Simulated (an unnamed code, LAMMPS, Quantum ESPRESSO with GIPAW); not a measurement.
# From local structure to NMR parameters in Hf11O22

The model is an amorphous hafnia of 33 atoms, Hf11O22, relaxed by DFT.

```
atom       surroundings                                              further  mean bond (Å)  bridge angle (°)
 Hf1              Hf[7]  next 10 Hf (an anion bridges three) (a shared edge)          2.167                 -
 Hf2              Hf[6]  next 10 Hf (an anion bridges three) (a shared edge)          2.101                 -
 Hf3              Hf[6]  next 10 Hf (an anion bridges three) (a shared edge)          2.119                 -
 Hf4              Hf[6]   next 9 Hf (an anion bridges three) (a shared edge)          2.108                 -
 Hf5              Hf[5]   next 8 Hf (an anion bridges three) (a shared edge)          2.070               112
 Hf6              Hf[5]   next 8 Hf (an anion bridges three) (a shared edge)          2.035               112
 Hf7              Hf[6]   next 9 Hf (an anion bridges three) (a shared edge)          2.117                 -
 Hf8              Hf[7]  next 10 Hf (an anion bridges three) (a shared edge)          2.181                 -
 Hf9              Hf[7]  next 10 Hf (an anion bridges three) (a shared edge)          2.187                 -
Hf10              Hf[7]  next 10 Hf (an anion bridges three) (a shared edge)          2.158                 -
Hf11              Hf[5]                  next 10 Hf (an anion bridges three)          2.097                 -
 O12    O on 3 (HfHfHf)                                                    -          2.111                 -
 O13    O on 3 (HfHfHf)                                                    -          2.130                 -
 O14    O on 3 (HfHfHf)                                                    -          2.044                 -
 O15    O on 3 (HfHfHf)                                                    -          2.078                 -
 O16    O on 3 (HfHfHf)                                                    -          2.145                 -
 O17    O on 3 (HfHfHf)                                                    -          2.176                 -
 O18    O on 3 (HfHfHf)                                                    -          2.135                 -
 O19  O on 4 (HfHfHfHf)                                                    -          2.212                 -
 O20    O on 3 (HfHfHf)                                                    -          2.071                 -
 O21    O on 3 (HfHfHf)                                                    -          2.096                 -
 O22    O on 3 (HfHfHf)                                                    -          2.218                 -
 O23    O on 3 (HfHfHf)                                                    -          2.099                 -
 O24    O on 3 (HfHfHf)                                                    -          2.146                 -
 O25    O on 3 (HfHfHf)                                                    -          2.123                 -
 O26    O on 3 (HfHfHf)                                                    -          2.066                 -
 O27    O on 3 (HfHfHf)                                                    -          2.086                 -
 O28    O on 3 (HfHfHf)                                                    -          2.093                 -
 O29    O on 3 (HfHfHf)                                                    -          2.053                 -
 O30   bridging Hf-O-Hf                                                    -          1.985               112
 O31    O on 3 (HfHfHf)                                                    -          2.168                 -
 O32  O on 4 (HfHfHfHf)                                                    -          2.260                 -
 O33    O on 3 (HfHfHf)                                                    -          2.184                 -
```

Q: Estimate the NMR parameters of these atoms (PBE; GIPAW shieldings, PAW field gradients).

σ_iso holds no macroscopic shape term. C_Q is for 177Hf and 17O.

```
atom  σ_iso (ppm)  span (ppm)  C_Q (MHz)   η_Q
 Hf1         5003         851     -599.6  0.95
 Hf2         4589         755     1806.9  0.71
 Hf3         4933         475     1273.0  0.05
 Hf4         4704         835    -2352.4  0.73
 Hf5         4466        1534     1428.6  0.67
 Hf6         4579        1059    -1752.9  0.36
 Hf7         4794        1492     1490.6  0.39
 Hf8         4940         580    -1744.9  0.63
 Hf9         4924         805    -1068.7  0.87
Hf10         4985         366      571.0  0.94
Hf11         4773        1168     2707.9  0.73
 O12        -98.0       141.6       0.57  0.81
 O13       -114.3       221.4       1.71  0.29
 O14       -109.8       211.2       2.15  0.50
 O15       -172.0        90.8      -0.98  0.76
 O16       -101.0       183.8       1.31  0.56
 O17       -109.3       241.5       2.18  0.99
 O18       -121.7       296.0       1.93  0.74
 O19        -61.0       222.4       1.28  0.58
 O20        -93.5       229.7       1.75  0.53
 O21       -147.5       177.0       1.67  0.38
 O22       -112.2       327.6      -1.42  0.71
 O23       -159.7       176.1       2.25  0.55
 O24       -114.5       225.2      -2.21  0.70
 O25       -143.5       233.1       1.67  0.91
 O26        -93.8       224.6       1.50  0.93
 O27       -111.6       146.8      -0.75  0.89
 O28       -162.6       142.8       1.62  0.62
 O29        -94.0       200.2       1.69  0.57
 O30       -216.4       358.9       0.88  0.78
 O31       -116.3       415.9      -1.21  0.71
 O32        -63.4       184.7       1.33  0.97
 O33       -162.3       240.9       2.10  0.11
```

The shares of structural units belong to this one small cell, cooled at 50 K/ps, and are not those of a real glass. The swapped cations sit on sites inherited from the quenched model, so the network has not adjusted to them beyond a local relaxation. In tests on four oxide crystals this set-up gave field gradients 4 to 9 % above those of a second PAW code at oxygen, and 6 % below at Al in corundum. Spin-orbit coupling is missing, which matters for the heavy atoms and their light neighbours. Semilocal functionals place the empty d states of Hf too low, which deshields neighbouring O and F too much. The k mesh (2×2×2, shifted) is coarse and was not converged for this cell.

Source: calculation with the unnamed code and Quantum ESPRESSO with GIPAW.

Measured cost of this study's runs, whether or not they are used above (PBE, HfO2, 33 atoms, k-mesh 2×2×2), on shared hosts:

| program | run | cutoff | hardware | wall time |
| --- | --- | --- | --- | --- |
| unnamed code | SCF and fields at the nuclei | 420 eV | 4 threads of Arm Neoverse V2 | 29 s |

Each time is that of one step. Some steps read the files of earlier runs, which need not all be listed here.

[Logs are printed without paths, hosts, clocks, repeated set-up lines and the standing remarks that a program may print on its own settings, such as how far it seeks lower states.]

[Hosts, paths, dates, database ids (printed as entryN), source tags and the programs' standing remarks are cut or masked in the printed files.]

[Where a shifted k mesh is named, it is that of the shielding runs; field gradients and relaxations by the unnamed code can have run on the unshifted mesh.]

[This study's Quantum ESPRESSO runs used a patched development version (8.0dev).]
